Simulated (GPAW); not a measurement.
# free-standing square Fe monolayer, spacing 3.024 A: cost and accuracy of all numerical settings together, part 2 of 2

Aim: see how far moments and order energies of free-standing square Fe monolayer, spacing 3.024 A move with all numerical settings together, and what each rung costs.

GPAW 26.7.0; LDA; plane waves with GPAW's PAW setups, scalar-relativistic.

So far, largest spin moment in the augmentation sphere (μB): step 2 (rung 1 (280 eV, mesh 4×4×1), start ferro +) 2.95; step 4 (rung 2 (380 eV, mesh 6×6×1), start ferro +) 3.06; step 5 (rung 2 (380 eV, mesh 3×6×1), start antiferro q=(1/2,1/2,0) +-) 3.07; step 6 (rung 3 (500 eV, mesh 8×8×1), start ferro +) 3.12; step 7 (rung 3 (500 eV, mesh 4×8×1), start antiferro q=(1/2,1/2,0) +-) 3.09.

## Step 8: Rung 4 (700 eV, mesh 10×10×1), start ferro +

order1.py

```python
import json
import numpy as np
from ase import Atoms
from ase.parallel import paropen, parprint
from gpaw import GPAW

atoms = Atoms(['Fe'],
    cell=[[3.024, 0.0, 0.0],
         [0.0, 3.024, 0.0],
         [0.0, 0.0, 14.0]],
    scaled_positions=[[0.0, 0.0, 0.5]],
    pbc=True,
    magmoms=[2.8])
atoms.calc = GPAW(mode={'name': 'pw', 'ecut': 700},
    xc='LDA',
    kpts={'size': (10, 10, 1), 'gamma': True},
    occupations={'name': 'fermi-dirac', 'width': 0.05},
    convergence={'density': 1e-05, 'energy': 1e-05},
    maxiter=200,
    txt='order1.txt')
e = atoms.get_potential_energy(force_consistent=True)
res = {'free_energy': e, 'energy_sigma0': atoms.get_potential_energy(), 'fermi_energy': atoms.calc.get_fermi_level()}
res['moments'] = atoms.get_magnetic_moments().tolist()
res['total'] = atoms.get_magnetic_moment()
parprint('site moments (muB):', np.round(res['moments'], 3))
parprint(f"total moment: {res['total']:.3f} muB")
parprint(f'free energy: {e:.6f} eV')
atoms.calc.write('order1.gpw')
with paropen('results.json', 'w') as f:
    json.dump(res, f)
```

Started as:

```sh
> OMP_NUM_THREADS=1 python3 order1.py > order1.log
```

What it wrote:

```text
site moments (muB): [3.113]
total moment: 3.379 muB
free energy: -6.120510 eV

--- order1.txt ---
Input parameters:
  mode=PW(ecut=700),
  convergence={'density': 1e-05, 'energy': 1e-05},
  kpts=MonkhorstPack(size=(10, 10, 1), gamma=True),
  maxiter=200,
  occupations=Occupations(name='fermi-dirac', width=0.05),
  xc=XC(name='LDA')

Diagonalizing LCAO Hamiltonian
Converting LCAO to pw mode
   .------.
  /|      |
[...]
|          3 |        -5.133 |     1.000 |        -2.235 |     0.000 |
|          4 |        -5.133 |     1.000 |        -2.235 |     0.000 |
|          5 |        -4.819 |     1.000 |        -1.760 |     0.000 |
|          6 |        -2.101 |     0.000 |        -1.692 |     0.000 |
|          7 |         0.990 |     0.000 |         1.094 |     0.000 |
|          8 |         2.196 |     0.000 |         2.268 |     0.000 |

No gap
No difference between direct/indirect transitions


[key lines of the parts left out:]
Free energy:      -6.120510
Converged in 22 steps
dipole moment: (-7.325407, -7.325407, -0.000070)  # |e|*Ang
Fermi level: -2.826
```

Wall time 38 s (1 MPI rank of Arm Neoverse V2, shared host); peak memory 0.25 GiB.

Numbers from this step:

```
magnetization  : 3.379 μB
final state    : ferromagnetic
largest moment : 3.113 μB
```

The largest moment moves by -0.01 μB from rung 3, at 2.4 times its CPU time.

## Step 9: Rung 4 (700 eV, mesh 5×10×1), start antiferro q=(1/2,1/2,0) +-

order2.py

```python
import json
import numpy as np
from ase import Atoms
from ase.parallel import paropen, parprint
from gpaw import GPAW

atoms = Atoms(['Fe', 'Fe'],
    cell=[[6.048, 0.0, 0.0],
         [3.024, 3.024, 0.0],
         [0.0, 0.0, 14.0]],
    scaled_positions=[[0.0, 0.0, 0.5],
         [0.5, 0.0, 0.5]],
    pbc=True,
    magmoms=[2.8, -2.8])
atoms.calc = GPAW(mode={'name': 'pw', 'ecut': 700},
    xc='LDA',
    kpts={'size': (5, 10, 1), 'gamma': True},
    occupations={'name': 'fermi-dirac', 'width': 0.05},
    convergence={'density': 1e-05, 'energy': 1e-05},
    maxiter=200,
    txt='order2.txt')
e = atoms.get_potential_energy(force_consistent=True)
res = {'free_energy': e, 'energy_sigma0': atoms.get_potential_energy(), 'fermi_energy': atoms.calc.get_fermi_level()}
res['moments'] = atoms.get_magnetic_moments().tolist()
res['total'] = atoms.get_magnetic_moment()
parprint('site moments (muB):', np.round(res['moments'], 3))
parprint(f"total moment: {res['total']:.3f} muB")
parprint(f'free energy: {e:.6f} eV')
atoms.calc.write('order2.gpw')
with paropen('results.json', 'w') as f:
    json.dump(res, f)
```

Started as:

```sh
> OMP_NUM_THREADS=1 python3 order2.py > order2.log
```

What it wrote:

```text
UserWarning: Initial realspace grid (40,27,90) inconsistent with symmetries.
UserWarning: Using symmetrized grid: (40,40,90).

site moments (muB): [ 3.091 -3.091]
total moment: -0.000 muB
free energy: -11.755380 eV

--- order2.txt ---
Input parameters:
  mode=PW(ecut=700),
  convergence={'density': 1e-05, 'energy': 1e-05},
  kpts=MonkhorstPack(size=(5, 10, 1), gamma=True),
  maxiter=200,
[...]
|          3 |        -5.441 |     1.000 |        -5.441 |     1.000 |
|          4 |        -5.441 |     1.000 |        -5.441 |     1.000 |
[...]
|         10 |        -2.438 |     0.001 |        -2.438 |     0.001 |
|         11 |        -1.963 |     0.000 |        -1.963 |     0.000 |
|         12 |         1.103 |     0.000 |         1.103 |     0.000 |
|         13 |         1.103 |     0.000 |         1.103 |     0.000 |

No gap
No difference between direct/indirect transitions


[key lines of the parts left out:]
Free energy:     -11.755380
Converged in 26 steps
dipole moment: (-29.340678, -14.670322, -0.000140)  # |e|*Ang
Fermi level: -2.804
```

Run time: 4.5 min. Hardware: 1 MPI rank; peak memory 0.55 GiB.

This step gave:

```
magnetization  : 0 μB
final state    : antiferromagnetic
largest moment : 3.091 μB
```

This start lies +242.8 meV a seeded atom from the first, a change of +46.1 meV since rung 3; its largest moment is 3.09 μB.

## Step 10: Side by side

Ladder, by row:

```
rung  cutoff (eV)     mesh  smearing (eV)  state from the first start  state from the second start  second less first (meV a seeded atom)  moment, first (μB)  moment, second (μB)  CPU time (s)
   1          280    4x4x1            0.2               ferromagnetic            antiferromagnetic                                   71.8               2.945                2.957         17.28
   2          380    6x6x1           0.15               ferromagnetic            antiferromagnetic                                  154.3               3.064                3.067         49.75
   3          500    8x8x1            0.1               ferromagnetic            antiferromagnetic                                  196.8               3.118                3.088         89.47
   4          700  10x10x1           0.05               ferromagnetic            antiferromagnetic                                  242.8               3.113                3.091         307.6
```

## Step 11: Outcome

| Property | Result |
| --- | --- |
| range of the moment in the table, first start | 2.95 to 3.12 μB |
| range of CPU time | 17 s to 5.1 min |
| range of the energy difference | 71.8 to 243 meV a seeded atom |

**Reading.** Only the last rung can serve as the reference, and the rung before it is still 46 meV away, so convergence is not shown. The first start ends lower on every rung of the table; whether functional and cell give the true order is another question.

[Logs and program files are shortened in this print: banners, set-up blocks, solver, clock and traceback lines can be left out without a mark of their own.]

[Logs are printed without paths, hosts, clocks, repeated set-up lines and the standing remarks that a program may print on its own settings, such as how far it seeks lower states.]

[Hosts, paths, dates, database ids (printed as entryN), source tags and the programs' standing remarks are cut or masked in the printed files.]

[Where a cell is said to come from a database of computed structures, the database is the Materials Project.]
